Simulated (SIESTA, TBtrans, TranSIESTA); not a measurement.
# Bi chain with one bond drawn out by 0.3 Å: electron transport, first of a series, part 3 of 5

How does the conductance change along a series of junctions, the first being Bi chain with one bond drawn out by 0.3 Å? The current runs along the third cell vector; the first and last atoms are layers of the leads.

SIESTA 5.4.2, TranSIESTA 5.4.2 and TBtrans 5.4.2; PBE, numerical atomic orbitals (SZP), PseudoDojo norm-conserving files converted to PSML; Green functions with half-infinite leads (the session's first sound run).

So far, transmission at the Fermi level: step 4 (T(E) at 0 V, case stretch 0.3 Å) 2.73; step 6 (bias 0.5 V) 2.70. Also open channels of the lead: step 4 3.00.

### 7. Self-consistent junction, 0 V, case stretch 0.7 Å

This step: PBE, numerical atomic orbitals (SZP), PseudoDojo norm-conserving files converted to PSML; open system by non-equilibrium Green functions (TranSIESTA 5.4.2).

Changed here: stretch 0.7 Å.

Contents of DEV.fdf:

```
SystemLabel DEV
NumberOfAtoms 10
NumberOfSpecies 1
%block ChemicalSpeciesLabel
  1 83 Bi
%endblock ChemicalSpeciesLabel
LatticeConstant 1.0 Ang
%block LatticeVectors
  9.000000 0.000000 0.000000
  0.000000 9.000000 0.000000
  0.000000 0.000000 29.700000
%endblock LatticeVectors
AtomicCoordinatesFormat Ang
%block AtomicCoordinatesAndAtomicSpecies
  4.500000 4.500000 1.450000 1
  4.500000 4.500000 4.350000 1
  4.500000 4.500000 7.250000 1
  4.500000 4.500000 10.150000 1
  4.500000 4.500000 13.050000 1
  4.500000 4.500000 16.650000 1
  4.500000 4.500000 19.550000 1
  4.500000 4.500000 22.450000 1
  4.500000 4.500000 25.350000 1
  4.500000 4.500000 28.250000 1
%endblock AtomicCoordinatesAndAtomicSpecies
XC.Functional GGA
XC.Authors PBE
PAO.BasisSize SZP
PAO.EnergyShift 0.01 Ry
PAO.SplitNorm 0.15
Mesh.Cutoff 250 Ry
ElectronicTemperature 300 K
Spin non-polarized
MaxSCFIterations 200
SCF.MustConverge true
SCF.DM.Tolerance 0.002
SCF.H.Tolerance 0.03 eV
TS.SCF.DM.Tolerance 0.0001
TS.SCF.H.Tolerance 2.205e-04 Ry
SCF.Mixer.Method Pulay
SCF.Mixer.Weight 0.1
SCF.Mixer.History 10
WriteMullikenPop 1
%block kgrid.MonkhorstPack
  1 0 0 0.0
  0 1 0 0.0
  0 0 6 0.0
%endblock kgrid.MonkhorstPack
%block TS.Elecs
  Left
  Right
%endblock TS.Elecs
%block TS.Elec.Left
  HS ELEC.TSHS
  chemical-potential Left
  semi-inf-direction -A3
  electrode-position 1
  bulk true
  Eta 0.0001 eV
  Out-of-core true
  tbt.Out-of-core false
%endblock TS.Elec.Left
%block TS.Elec.Right
  HS ELEC.TSHS
  chemical-potential Right
  semi-inf-direction +A3
  electrode-position end -1
  bulk true
  Eta 0.0001 eV
  Out-of-core true
  tbt.Out-of-core false
%endblock TS.Elec.Right
%block TS.ChemPots
  Left
  Right
%endblock TS.ChemPots
%block TS.ChemPot.Left
  mu V/2
  contour.eq
    begin
      C-Left
      T-Left
    end
%endblock TS.ChemPot.Left
%block TS.Contour.C-Left
  part circle
  from -50.0 eV + V/2 to -10 kT + V/2
  points 25
  method g-legendre
%endblock TS.Contour.C-Left
%block TS.Contour.T-Left
  part tail
  from prev to inf
  points 10
  method g-fermi
%endblock TS.Contour.T-Left
%block TS.ChemPot.Right
  mu -V/2
  contour.eq
    begin
      C-Right
      T-Right
    end
%endblock TS.ChemPot.Right
%block TS.Contour.C-Right
  part circle
  from -50.0 eV - V/2 to -10 kT - V/2
  points 25
  method g-legendre
%endblock TS.Contour.C-Right
%block TS.Contour.T-Right
  part tail
  from prev to inf
  points 10
  method g-fermi
%endblock TS.Contour.T-Right
TS.Elecs.Neglect.Principal true
TS.Contours.Eq.Pole 2.5 eV
%block TS.Contours.nEq
  neq
%endblock TS.Contours.nEq
%block TS.Contour.nEq.neq
  part line
  from -|V|/2 - 5 kT to |V|/2 + 5 kT
  delta 0.02 eV
  method mid-rule
%endblock TS.Contour.nEq.neq
SaveElectrostaticPotential true
DM.UseSaveDM true
SolutionMethod transiesta
TS.Voltage 0 eV
TS.SCF.dQ.Converge false
TS.Contours.nEq.Eta 0.005 eV
```

Run with:

```console
$ OMP_NUM_THREADS=1 mpirun -n 2 siesta DEV.fdf > s1.scf0.out
```

The program printed:

```text
[...]
initatomlists: Number of atoms, orbitals, and projectors:     10   140   180
siesta: k-grid: Number of k-points = 4
ts: Voltage                                         =    0.0000 Volts
Attempting to read DM, EDM from TSDE file... Failed...
Attempting to read DM from file... Failed...
InitMesh: MESH = 90 x 90 x 288 = 2332800
[...]
iscf     Eharris(eV)        E_KS(eV)     FreeEng(eV)     dDmax    Ef(eV) dHmax(eV)
[...]
ts-scf:    7   -26189.298800   -26189.293580   -26189.293580  0.000197 -4.191666  0.002008
[...]
mix: Pulay -- inversion failed, > SVD [rank/size] 5 / 8
ts-q:    59.239    44.240     0.755    44.240     0.755  0.403E-02
ts-scf:   10   -26189.290325   -26189.291271   -26189.291271  0.000047 -4.191666  0.000069
[...]
SCF Convergence by DM+H criterion
max |DM_out - DM_in|         :     0.0000470503
max |H_out - H_in|      (eV) :     0.0000693741
     Q(TS) - Q(dev)          :     0.0040263987
SCF cycle converged after 10 iterations
Total charge                  [Q]  :    150.00403
Excess charge                [dQ]  :  4.02640E-03
siesta:         Total =  -22300.873109
siesta:         Fermi =      -4.191666
dhscf: Vacuum level (max, mean) =    0.050801    0.000043 eV
Job completed
```

Elapsed: 52 s, on 2 MPI ranks of Intel Xeon Platinum 8259CL at 2.50GHz (Skylake/Cascade Lake), shared host; peak memory 0.65 GiB.

This step gave:

```
excess charge of the open region : 0.00403 e
```

The open region is not held to a fixed charge; it ends 0.0040 electron over neutrality, which is small.

### 8. Transmission at zero bias, case stretch 0.7 Å

This step: PBE, numerical atomic orbitals (SZP), PseudoDojo norm-conserving files converted to PSML; open system by non-equilibrium Green functions (TBtrans 5.4.2).

Contents of TBT.fdf:

```
TS.Voltage 0 eV
%block TBT.k
  1 0 0 0.0
  0 1 0 0.0
  0 0 1 0.0
%endblock TBT.k
%block TBT.Contour.line
  from -2.0125 eV to 2.0125 eV
  delta 0.025 eV
  method mid-rule
%endblock TBT.Contour.line
TBT.T.Bulk true
TBT.DOS.Gf true
TBT.T.Eig 3
TBT.Elecs.Eta 0.0001 eV
TBT.DOS.A true
TBT.Current.Orb true
%include DEV.fdf
```

Run with:

```console
$ OMP_NUM_THREADS=1 mpirun -n 2 tbtrans TBT.fdf > s1.tbt0.out
```

The program printed:

```text
[set-up: chosen lines alone; mixer, timer, moment and ruler lines and repeats of a warning are left out throughout]
                           *  WELCOME TO TBtrans  *
reinit: Reading from file TBT.fdf
reinit: System Label: DEV
tbt: Number of transport k-points = 1
tbt: Electronic temperature (reference)             =  300.0000 K
tbt: No applied bias
tbt:           >> Electrodes <<
tbt: >> Left
tbt:   Chemical shift                               =    0.000000 eV
tbt:   Electronic temperature                       =  300.000000 K
[...]
tbt:   Chemical shift                               =    0.000000 eV
tbt:   Electronic temperature                       =  300.000000 K
tbt:   Electrode self-energy imaginary Eta          =  0.1000E-03 eV
ts:              >> TBtrans contour <<
 Left principal cell is perfect!
 Right principal cell is perfect!
Region (4): [A]-device
  [ 4 -- 7 ]
  [ 1 -- 3 ]
  [ 4 -- 5 ]
  [ 8 -- 10 ]
  [ 6 -- 7 ]
Region (3): [TRI] device region
tbt: [memory] sum of electrode and sparse: 432.906 kB
tbt: Estimated file size of DEV.TBT.nc: 1.650 MB
[...]
Currents (ensure entire Fermi function window):
Left -> Right, V [V] / I [A]:  0.00000     V /  0.00000     A
Left -> Right, V [V] / P [W]:  0.00000     V /  0.00000     W
```

Wall time 2.7 s (2 MPI ranks); peak memory 0.19 GiB.

The conductance is 1.82 G0, 0.67 times that of the case stretch 0.3 Å. The largest eigenchannels at the Fermi level pass 0.78, 0.52 and 0.52.

### 9. The open system under bias, case stretch 0.7 Å, bias 0.5 V

This step: PBE, numerical atomic orbitals (SZP), PseudoDojo norm-conserving files converted to PSML; open system by non-equilibrium Green functions (TranSIESTA 5.4.2).

At this level the bias starts from its own zero-bias density: 0.5 V.

Changes to DEV.fdf since step 7:

```diff
@@ -33,3 +33,3 @@
 Spin non-polarized
-MaxSCFIterations 200
+MaxSCFIterations 120
 SCF.MustConverge true
@@ -38,6 +38,6 @@
 TS.SCF.DM.Tolerance 0.0001
-TS.SCF.H.Tolerance 2.205e-04 Ry
+TS.SCF.H.Tolerance 3.675e-04 Ry
 SCF.Mixer.Method Pulay
 SCF.Mixer.Weight 0.1
-SCF.Mixer.History 10
+SCF.Mixer.History 4
 WriteMullikenPop 1
@@ -130,3 +130,3 @@
 SolutionMethod transiesta
-TS.Voltage 0 eV
+TS.Voltage 0.5 eV
 TS.SCF.dQ.Converge false
```

Run with:

```console
$ OMP_NUM_THREADS=1 mpirun -n 2 siesta DEV.fdf > s1.scf0.5.out
```

The program printed:

```text
[...]
initatomlists: Number of atoms, orbitals, and projectors:     10   140   180
siesta: k-grid: Number of k-points = 4
ts: Voltage                                         =    0.5000 Volts
Attempting to read DM, EDM from TSDE file... Succeeded...
InitMesh: MESH = 90 x 90 x 288 = 2332800
[...]
iscf     Eharris(eV)        E_KS(eV)     FreeEng(eV)     dDmax    Ef(eV) dHmax(eV)
[...]
ts-scf:    8   -26189.174641   -26189.177776   -26189.177776  0.000173 -4.191666  0.006010
ts-q:    59.243    44.240     0.762    44.240     0.742  0.265E-02
[...]
ts-q:    59.243    44.240     0.762    44.240     0.742  0.245E-02
ts-scf:   11   -26189.175590   -26189.175435   -26189.175435  0.000009 -4.191666  0.000523
[...]
SCF Convergence by DM+H criterion
max |DM_out - DM_in|         :     0.0000091961
max |H_out - H_in|      (eV) :     0.0005233776
     Q(TS) - Q(dev)          :     0.0024455855
SCF cycle converged after 11 iterations
Total charge                  [Q]  :    150.00245
Excess charge                [dQ]  :  2.44559E-03
siesta:         Total =  -22300.757273
siesta:         Fermi =      -4.191666
dhscf: Vacuum level (max, mean) =    0.300769   -0.001640 eV
Job completed
```

Elapsed: 38 s, on 2 MPI ranks; peak memory 0.66 GiB.

The open region is not held to a fixed charge; it ends 0.0024 electron over neutrality, which is small. Over a third of the bias falls in the electrode layers or within 2 Å of them; a longer scattering region was not tried.

### 10. Transmission and current under bias, case stretch 0.7 Å, bias 0.5 V

This step: PBE, numerical atomic orbitals (SZP), PseudoDojo norm-conserving files converted to PSML; open system by non-equilibrium Green functions (TBtrans 5.4.2).

Changes to TBT.fdf since step 8:

```diff
@@ -1,2 +1,2 @@
-TS.Voltage 0 eV
+TS.Voltage 0.5 eV
 %block TBT.k
```

Run with:

```console
$ OMP_NUM_THREADS=1 mpirun -n 2 tbtrans TBT.fdf > s1.tbt0.5.out
```

The program printed:

```text
[set-up: chosen lines alone; mixer, timer, moment and ruler lines and repeats of a warning are left out throughout]
                           *  WELCOME TO TBtrans  *
reinit: Reading from file TBT.fdf
reinit: System Label: DEV
tbt: Number of transport k-points = 1
tbt: Electronic temperature (reference)             =  300.0000 K
tbt: Voltage                                        =    0.5000 Volts
tbt:           >> Electrodes <<
tbt: >> Left
tbt:   Chemical shift                               =    0.250000 eV
tbt:   Electronic temperature                       =  300.000000 K
[...]
tbt:   Chemical shift                               =   -0.250000 eV
tbt:   Electronic temperature                       =  300.000000 K
tbt:   Electrode self-energy imaginary Eta          =  0.1000E-03 eV
ts:              >> TBtrans contour <<
 Left principal cell is perfect!
 Right principal cell is perfect!
Region (4): [A]-device
  [ 4 -- 7 ]
  [ 1 -- 3 ]
  [ 4 -- 5 ]
  [ 8 -- 10 ]
  [ 6 -- 7 ]
Region (3): [TRI] device region
tbt: [memory] sum of electrode and sparse: 432.906 kB
tbt: Estimated file size of DEV.TBT.nc: 1.650 MB
[...]
Currents (ensure entire Fermi function window):
Left -> Right, V [V] / I [A]: 0.500000     V / 0.341279E-04 A
Left -> Right, V [V] / P [W]: 0.500000     V / -.836176E-05 W
```

Run time: 2.7 s. Hardware: 2 MPI ranks; peak memory 0.19 GiB.

The current is 68.3 μA for both spins, so I/V is 1.76 G0. TBtrans prints one spin, half of that. By hand: Landauer's sum over the window from -0.25 to 0.25 eV: T at five even points is 1.66, 1.72, 1.77, 1.81, 1.85, Simpson's rule gives a mean of 1.76, and I ≈ 77.48 µS × 1.76 × 0.5 V = 68.3 μA, with sharp Fermi edges.

### 11. Transmission at zero bias, case stretch 1.2 Å

Changed here: stretch 1.2 Å. The self-consistent run for this step, of the same form as before, is left out; it ended after 18 cycles with 0.0030 electron out of balance.

Changes to TBT.fdf since step 10:

```diff
@@ -1,2 +1,2 @@
-TS.Voltage 0.5 eV
+TS.Voltage 0 eV
 %block TBT.k
```

Run with:

```console
$ OMP_NUM_THREADS=1 mpirun -n 2 tbtrans TBT.fdf > s2.tbt0.out
```

The program printed:

```text
[set-up: chosen lines alone; mixer, timer, moment and ruler lines and repeats of a warning are left out throughout]
                           *  WELCOME TO TBtrans  *
reinit: Reading from file TBT.fdf
reinit: System Label: DEV
tbt: Number of transport k-points = 1
tbt: Electronic temperature (reference)             =  300.0000 K
tbt: No applied bias
tbt:           >> Electrodes <<
tbt: >> Left
tbt:   Chemical shift                               =    0.000000 eV
tbt:   Electronic temperature                       =  300.000000 K
[...]
tbt:   Chemical shift                               =    0.000000 eV
tbt:   Electronic temperature                       =  300.000000 K
tbt:   Electrode self-energy imaginary Eta          =  0.1000E-03 eV
ts:              >> TBtrans contour <<
 Left principal cell is perfect!
 Right principal cell is perfect!
Region (4): [A]-device
  [ 4 -- 7 ]
  [ 1 -- 3 ]
  [ 4 -- 5 ]
  [ 8 -- 10 ]
  [ 6 -- 7 ]
Region (3): [TRI] device region
tbt: [memory] sum of electrode and sparse: 427.523 kB
tbt: Estimated file size of DEV.TBT.nc: 1.585 MB
[...]
Currents (ensure entire Fermi function window):
Left -> Right, V [V] / I [A]:  0.00000     V /  0.00000     A
Left -> Right, V [V] / P [W]:  0.00000     V /  0.00000     W
```

It took 2.6 s on 2 MPI ranks; peak memory 0.2 GiB.

The conductance is 0.796 G0, 0.29 times that of the case stretch 0.3 Å. The largest eigenchannels at the Fermi level pass 0.46, 0.17 and 0.17. By hand: Mott's formula S = −(π²k²T/3e) d ln T/dE has the factor 7.33 µV/K × eV at 300 K; T(−0.05 eV) = 0.7848 and T(+0.05 eV) = 0.8078 give a slope of 0.289 per eV and S ≈ -2.12 µV/K, against -2.11 from the full integral.

### 12. The open system under bias, case stretch 1.2 Å, bias 0.5 V

This step: PBE, numerical atomic orbitals (SZP), PseudoDojo norm-conserving files converted to PSML; open system by non-equilibrium Green functions (TranSIESTA 5.4.2).

At this level the bias starts from its own zero-bias density: 0.5 V.

Changes to DEV.fdf since step 9:

```diff
@@ -10,3 +10,3 @@
   0.000000 9.000000 0.000000
-  0.000000 0.000000 29.700000
+  0.000000 0.000000 30.200000
 %endblock LatticeVectors
@@ -19,7 +19,7 @@
   4.500000 4.500000 13.050000 1
-  4.500000 4.500000 16.650000 1
-  4.500000 4.500000 19.550000 1
-  4.500000 4.500000 22.450000 1
-  4.500000 4.500000 25.350000 1
-  4.500000 4.500000 28.250000 1
+  4.500000 4.500000 17.150000 1
+  4.500000 4.500000 20.050000 1
+  4.500000 4.500000 22.950000 1
+  4.500000 4.500000 25.850000 1
+  4.500000 4.500000 28.750000 1
 %endblock AtomicCoordinatesAndAtomicSpecies
@@ -46,3 +46,3 @@
   0 1 0 0.0
-  0 0 6 0.0
+  0 0 5 0.0
 %endblock kgrid.MonkhorstPack
```

Run with:

```console
$ OMP_NUM_THREADS=1 mpirun -n 2 siesta DEV.fdf > s2.scf0.5.out
```

The program printed:

```text
[...]
initatomlists: Number of atoms, orbitals, and projectors:     10   140   180
siesta: k-grid: Number of k-points = 3
ts: Voltage                                         =    0.5000 Volts
Attempting to read DM, EDM from TSDE file... Succeeded...
InitMesh: MESH = 90 x 90 x 288 = 2332800
[...]
iscf     Eharris(eV)        E_KS(eV)     FreeEng(eV)     dDmax    Ef(eV) dHmax(eV)
[...]
ts-scf:    7   -26188.970212   -26188.982124   -26188.982124  0.000972 -4.188293  0.010641
ts-q:    59.253    44.256     0.743    44.256     0.728  0.249E-02
[...]
ts-q:    59.253    44.256     0.743    44.256     0.728  0.245E-02
ts-scf:   10   -26188.978743   -26188.978719   -26188.978719  0.000072 -4.188293  0.002128
[...]
SCF Convergence by DM+H criterion
max |DM_out - DM_in|         :     0.0000719383
max |H_out - H_in|      (eV) :     0.0021277839
     Q(TS) - Q(dev)          :     0.0024526476
SCF cycle converged after 10 iterations
Total charge                  [Q]  :    150.00245
Excess charge                [dQ]  :  2.45265E-03
siesta:         Total =  -22300.483423
siesta:         Fermi =      -4.188293
dhscf: Vacuum level (max, mean) =    0.304833   -0.026703 eV
Job completed
```

Elapsed: 36 s, on 2 MPI ranks; peak memory 0.66 GiB.

The open region is not held to a fixed charge; it ends 0.0024 electron over neutrality, which is small.

### 13. Transmission and current under bias, case stretch 1.2 Å, bias 0.5 V

This step: PBE, numerical atomic orbitals (SZP), PseudoDojo norm-conserving files converted to PSML; open system by non-equilibrium Green functions (TBtrans 5.4.2).

Changes to TBT.fdf since step 11:

```diff
@@ -1,2 +1,2 @@
-TS.Voltage 0 eV
+TS.Voltage 0.5 eV
 %block TBT.k
```

Run with:

```console
$ OMP_NUM_THREADS=1 mpirun -n 2 tbtrans TBT.fdf > s2.tbt0.5.out
```

The program printed:

```text
[set-up: chosen lines alone; mixer, timer, moment and ruler lines and repeats of a warning are left out throughout]
                           *  WELCOME TO TBtrans  *
reinit: Reading from file TBT.fdf
reinit: System Label: DEV
tbt: Number of transport k-points = 1
tbt: Electronic temperature (reference)             =  300.0000 K
tbt: Voltage                                        =    0.5000 Volts
tbt:           >> Electrodes <<
tbt: >> Left
tbt:   Chemical shift                               =    0.250000 eV
tbt:   Electronic temperature                       =  300.000000 K
[...]
tbt:   Chemical shift                               =   -0.250000 eV
tbt:   Electronic temperature                       =  300.000000 K
tbt:   Electrode self-energy imaginary Eta          =  0.1000E-03 eV
ts:              >> TBtrans contour <<
 Left principal cell is perfect!
 Right principal cell is perfect!
Region (4): [A]-device
  [ 4 -- 7 ]
  [ 1 -- 3 ]
  [ 4 -- 5 ]
  [ 8 -- 10 ]
  [ 6 -- 7 ]
Region (3): [TRI] device region
tbt: [memory] sum of electrode and sparse: 427.523 kB
tbt: Estimated file size of DEV.TBT.nc: 1.585 MB
[...]
Currents (ensure entire Fermi function window):
Left -> Right, V [V] / I [A]: 0.500000     V / 0.149152E-04 A
Left -> Right, V [V] / P [W]: 0.500000     V / -.361804E-05 W
```

Wall time 2.6 s (2 MPI ranks); peak memory 0.2 GiB.

The current is 29.8 μA for both spins, so I/V is 0.770 G0. TBtrans prints one spin, half of that. By hand: Landauer's sum over the window from -0.25 to 0.25 eV: T at five even points is 0.703, 0.740, 0.773, 0.802, 0.826, Simpson's rule gives a mean of 0.770, and I ≈ 77.48 µS × 0.770 × 0.5 V = 29.8 μA, with sharp Fermi edges.

### 14. Transmission at zero bias, case stretch 1.8 Å

Changed here: stretch 1.8 Å. The self-consistent run for this step, of the same form as before, is left out; it ended after 20 cycles with 0.0038 electron out of balance.

Changes to TBT.fdf since step 13:

```diff
@@ -1,2 +1,2 @@
-TS.Voltage 0.5 eV
+TS.Voltage 0 eV
 %block TBT.k
```

Run with:

```console
$ OMP_NUM_THREADS=1 mpirun -n 2 tbtrans TBT.fdf > s3.tbt0.out
```

The program printed:

```text
[set-up: chosen lines alone; mixer, timer, moment and ruler lines and repeats of a warning are left out throughout]
                           *  WELCOME TO TBtrans  *
reinit: Reading from file TBT.fdf
reinit: System Label: DEV
tbt: Number of transport k-points = 1
tbt: Electronic temperature (reference)             =  300.0000 K
tbt: No applied bias
tbt:           >> Electrodes <<
tbt: >> Left
tbt:   Chemical shift                               =    0.000000 eV
tbt:   Electronic temperature                       =  300.000000 K
[...]
tbt:   Chemical shift                               =    0.000000 eV
tbt:   Electronic temperature                       =  300.000000 K
tbt:   Electrode self-energy imaginary Eta          =  0.1000E-03 eV
ts:              >> TBtrans contour <<
 Left principal cell is perfect!
 Right principal cell is perfect!
Region (4): [A]-device
  [ 4 -- 7 ]
  [ 1 -- 3 ]
  [ 4 -- 5 ]
  [ 8 -- 10 ]
  [ 6 -- 7 ]
Region (3): [TRI] device region
tbt: [memory] sum of electrode and sparse: 426.508 kB
tbt: Estimated file size of DEV.TBT.nc: 1.573 MB
[...]
Currents (ensure entire Fermi function window):
Left -> Right, V [V] / I [A]:  0.00000     V /  0.00000     A
Left -> Right, V [V] / P [W]:  0.00000     V /  0.00000     W
```

The job ended after 2.7 s (2 MPI ranks; peak memory 0.2 GiB).

The conductance is 0.217 G0, 0.080 times that of the case stretch 0.3 Å. The largest eigenchannels at the Fermi level pass 0.16, 0.031 and 0.031. The thermopower is negative, since T(E) rises through the Fermi level.

(Part 3 of 5 ends here.)

[Logs are printed without paths, hosts, clocks, repeated set-up lines and the standing remarks that a program may print on its own settings, such as how far it seeks lower states.]

[Hosts, paths, dates, database ids (printed as entryN), source tags and the programs' standing remarks are cut or masked in the printed files.]

[The hand estimate by Mott's formula is printed only where it lies within 25 % of the full integral.]
